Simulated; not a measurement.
# TlBi (model cell, started as wurtzite): a soft mode frozen in, part 3 of 3

Wanted: the energy along a soft mode of TlBi (model cell, started as wurtzite) and the structure at the end.

DFT PBEsol, scalar-relativistic, plane waves, PAW.

So far. Step 5 (Energy along the mode, all amplitudes (two of the runs …): The lowest of the steps tried is at 0.32 Å, 4.03 meV/atom below the parent; the bottom of the well need not coincide with a step. Step 7 (The new phase in its own primitive cell): The largest force component left is 0.57 meV/Å and the pressure is -0.005 GPa, within the tolerances set. The cell now holds 30.17 Å³/atom. The relaxed cell has a, b, c = 7.119, 4.670, 7.260 Å (conventional setting).

The structure was built from a prototype and need not be the compound's stable phase.

**8. Modes of the new phase, k-mesh 6×8×6**

A relaxed structure may still be a saddle point, so its zone-centre modes are computed. No field response is asked, since the mesh shows no gap.

Input file input.yaml:

```yaml
crystal:
  lattice:
    - [7.1189352045, 0.0, 0.0]
    - [0.0, 4.6703871911, 0.0]
    - [0.0, 0.0, 7.2598573011]
  atoms:
    - { symbol: Tl, position: [0.0, 0.5, 0.0] }
    - { symbol: Tl, position: [0.75, 0.0, 0.2406689195] }
    - { symbol: Tl, position: [0.25, 0.0, 0.7593310805] }
    - { symbol: Tl, position: [0.5, 0.5, 0.0] }
    - { symbol: Bi, position: [0.5, 0.5, 0.5] }
    - { symbol: Bi, position: [0.25, 0.0, 0.2746588017] }
    - { symbol: Bi, position: [0.75, 0.0, 0.7253411983] }
    - { symbol: Bi, position: [0.0, 0.5, 0.5] }
kpoints:
  mp_grid: { grid: [6, 8, 6] }
hamiltonian:
  xc: pbesol
scf:
  occupations: { method: methfessel_paxton, width: 0.2 }
output:
  eigenvalues: true
phonons:
  method: dfpt
```

Run with:

```bash
$ dft run input.yaml --threads 4 --pin off --max-ram 7168MiB --backend cpu --events-out ev --progress --plain --runs-dir out
```

Numbers of over 12 decimals in the logs are rounded to 6 here.

The program printed:

```text
zone centre: on kpoints.mp_grid the ground state, and the responses unless they are solved on pairs of k-points, stand on 100 of the mesh's 288 k-points, reduced under 2 symmetry operations, with k and −k counted as one. Each operation leaves every solved displacement unchanged or reverses it
[...]
Crystal: 8 atoms, lattice volume = 241.377 Å³
Basis set: ecut = 420 eV, 4701 PW (Γ), exchange–correlation on 96×64×100 points (8 copies of the dense FFT grid, shifted against one another)
Bands: 68, of which v1, the nominal top of the filled ones, is band 56 counted from 1 (55 counted from 0)
Symmetry: 8 space group operations
k-points: 100 of 288 (irreducible under 2 space group operations, time reversal used)
[...]
SCF iter   1: F=—  HF=-94150.769566 eV  |F-HF|=—  |Δ(HF+E_count)|=         —  Δρ=2.13e-3  dr2=2.64e-2  ethr=1.77e-3  ⟨swp⟩=7.6  Hψ=28827  notcnv=0
[...]
SCF iter  11: F=-94150.759673 eV  HF=-94150.759673 eV  |F-HF|=0.00e0  |Δ(HF+E_count)|=  1.46e-11  S|Δr|=    0.00e0  Δρ=2.26e-8  dr2=3.22e-12  ethr=1.00e-12  ⟨swp⟩=11.2  Hψ=37952  notcnv=0
SCF 1 converged in 11 iterations: F = -94150.759673 eV  dr2 = 3.22e-12
[...]
DFPT response loops at Γ: preconditioner auto → Kerker (q_TF=auto, 2.401 Å⁻¹) (partly filled bands, converged f_vac=0.000); β = 1.00, the filter's whole step (`scf.mixing.beta` (0.50) is not read by the response loops under this deck's `scf.mixing.preconditioner`; to damp them name `kerker` or `kerker_dos`, under which they read `scf.mixing.beta`, and type it under 1.00, their step now; both keys bind the ground state too); Broyden in place of MSR1
SCF converged after 11 iterations
[...]
Free energy (F): -94150.759673 eV
[...]
Internal energy: -94150.764101 eV  (E = F + TS)
E sigma→0 (E₀):  -94150.760780 eV
Entropy (-TS):   0.004428 eV (0.554 meV/atom)
Fermi energy:    10.762915 eV
[...]
--- Band table (eV; the first three rows and the last of 100) ---
  k-point 0: bands = [... 52 lower, 10.1828, 10.3904, 10.4023, 10.7173, 10.7329, 11.8025, 11.8532, 12.5189, ... 8 higher]
  k-point 1: bands = [... 52 lower, 10.1239, 10.1382, 10.4745, 10.7487, 10.7648, 11.8236, 11.8667, 12.3497, ... 8 higher]
  k-point 2: bands = [... 52 lower, 9.6698, 9.8817, 10.1298, 10.7370, 10.7817, 11.9010, 12.0312, 12.4496, ... 8 higher]
  k-point 99: bands = [... 52 lower, 9.8094, 9.8094, 10.0952, 10.0952, 10.4142, 10.4142, 11.1362, 11.1362, ... 8 higher]
--- Phonons (Γ-DFPT): 12 representative perturbations + reference, on 100 of 288 k-points (Σ response iterations 36) ---
  k mesh reduced under 2 symmetry operations, with k and −k counted as one. Each operation leaves every solved displacement unchanged or reverses it
  ASR residual: 2.060e-4 → 0.000e0 eV/Å²; symmetrization residual: 1.983e-4 eV/Å²
  ASR residual per site (eV/Å²): 2.06e-4 1.88e-4 1.88e-4 2.06e-4 1.80e-4 1.94e-4 1.94e-4 1.80e-4
  Γ frequencies (cm⁻¹): 0.00 0.00 0.00 20.78 25.94 26.43 27.88 28.89 35.01 36.74 40.36 43.43 43.71 46.35 47.85 48.25 59.79 61.73 64.87 65.61 68.32 68.59 68.68 80.46
  non-analytic LO–TO correction: not included (Born effective charges unavailable; polar crystals: no LO–TO splitting at Γ)
```

Elapsed: 9.3 min, on 4 threads of Arm Neoverse V2, shared host; peak memory 4.2 GiB; 36 min of CPU time.

Numbers from this step:

```yaml
sum_rule_residual_before_enforcement: 2.06e-4 eV/Å²
point_group: mmm
highest_optical_mode_at_the_zone_centre_no_lo_to_term: 80.46 cm⁻¹
lowest_optical_zone_centre_mode: 20.78 cm⁻¹
```

Patterns of degenerate modes are one choice out of their space. Modes at Γ, with each element's share of the kinetic energy:

```
mode  frequency (cm⁻¹)  symmetry  Tl %  Bi %
   1               0.0  acoustic    49    51
   2               0.0  acoustic    49    51
   3               0.0  acoustic    49    51
   4              20.8       B2u    32    68
   5              25.9        Au     6    94
   6              26.4       B1u    31    69
   7              27.9       B3u    17    83
   8              28.9       B3u    23    77
   9              35.0       B3u    72    28
  10              36.7       B3u    72    28
  11              40.4       B2g    66    34
  12              43.4       B1u    81    19
  13              43.7        Ag    75    25
  14              46.4        Au    94     6
  15              47.9       B2u    45    55
  16              48.2       B3g   100     0
  17              59.8       B1u    45    55
  18              61.7       B3g     0   100
  19              64.9        Ag    25    75
  20              65.6       B2g    34    66
  21              68.3       B2u    74    26
  22              68.6       B1u    77    23
  23              68.7       B3u    67    33
  24              80.5       B1u    17    83
```

Displacements in mode 4 (20.8 cm⁻¹), the largest set to 1:
```
Tl1  0.00 -0.16  0.00
Tl2  0.00 -0.69  0.00
Tl3  0.00 -0.69  0.00
Tl4  0.00 -0.16  0.00
Bi5  0.00 -0.17  0.00
Bi6  0.00  1.00  0.00
Bi7  0.00  1.00  0.00
Bi8  0.00 -0.17  0.00
```

Displacements in mode 9 (35.0 cm⁻¹), the largest set to 1:
```
Tl1 -0.02  0.00  1.00
Tl2 -0.31  0.00  0.00
Tl3 -0.31  0.00  0.00
Tl4 -0.02  0.00 -1.00
Bi5  0.35  0.00 -0.54
Bi6 -0.04  0.00  0.00
Bi7 -0.04  0.00  0.00
Bi8  0.35  0.00  0.54
```

Before it was imposed, the acoustic sum rule was missed by 2.1e-4 eV/Å². Small misses are needed for a sound result but don't prove that mesh and cutoff are converged. The lowest optical mode is real, 20.8 cm⁻¹.

**9. Outcome**

- unstable mode of the parent: q = (0, -0.5, 0), 19i cm⁻¹
- depth at the lowest point sampled: 4.03 meV/atom
- largest atomic shift at that point: 0.32 Å
- space group reached (within 0.01 Å): Pmma
- energy gained over the parent (first relaxation, on the mesh of the frozen mode): 263 meV/atom
- volume per atom, phase reached: 30.2 Å³
- lowest optical zone-centre mode, phase reached: 20.8 cm⁻¹
- highest optical mode at the zone centre (no LO-TO term), phase reached: 80.5 cm⁻¹

What this shows: Along this mode the structure falls into Pmma, 263 meV/atom below the parent. At the parent's cell the well is 4.025 meV/atom deep on the steps tried, with its lowest point at a shift of 0.32 Å. Relaxing atoms and cell changes the gain by +259.32 meV/atom against the lowest step (energies at zero smearing). Most of the total comes from this relaxation. The new phase has no imaginary mode at the zone centre of its cell; other wavevectors were not checked. Each path keeps the symmetry of its pattern, so a lower phase may lie along a pattern not tried. The q mesh is too sparse to interpolate, so only the solved wavevectors are given. With no gap, or one that is small against the smearing, the frequencies hang on the k mesh and the smearing, most of all near Kohn anomalies. Spin-orbit coupling is left out, which can matter for the heavy elements here. The starting cell was built on a prototype and not taken from a measurement, so the phase need not exist.

[Logs are printed without paths, hosts, clocks, repeated set-up lines and the standing remarks that a program may print on its own settings, such as how far it seeks lower states.]

[Hosts, paths, dates, database ids (printed as entryN), source tags and the programs' standing remarks are cut or masked in the printed files.]
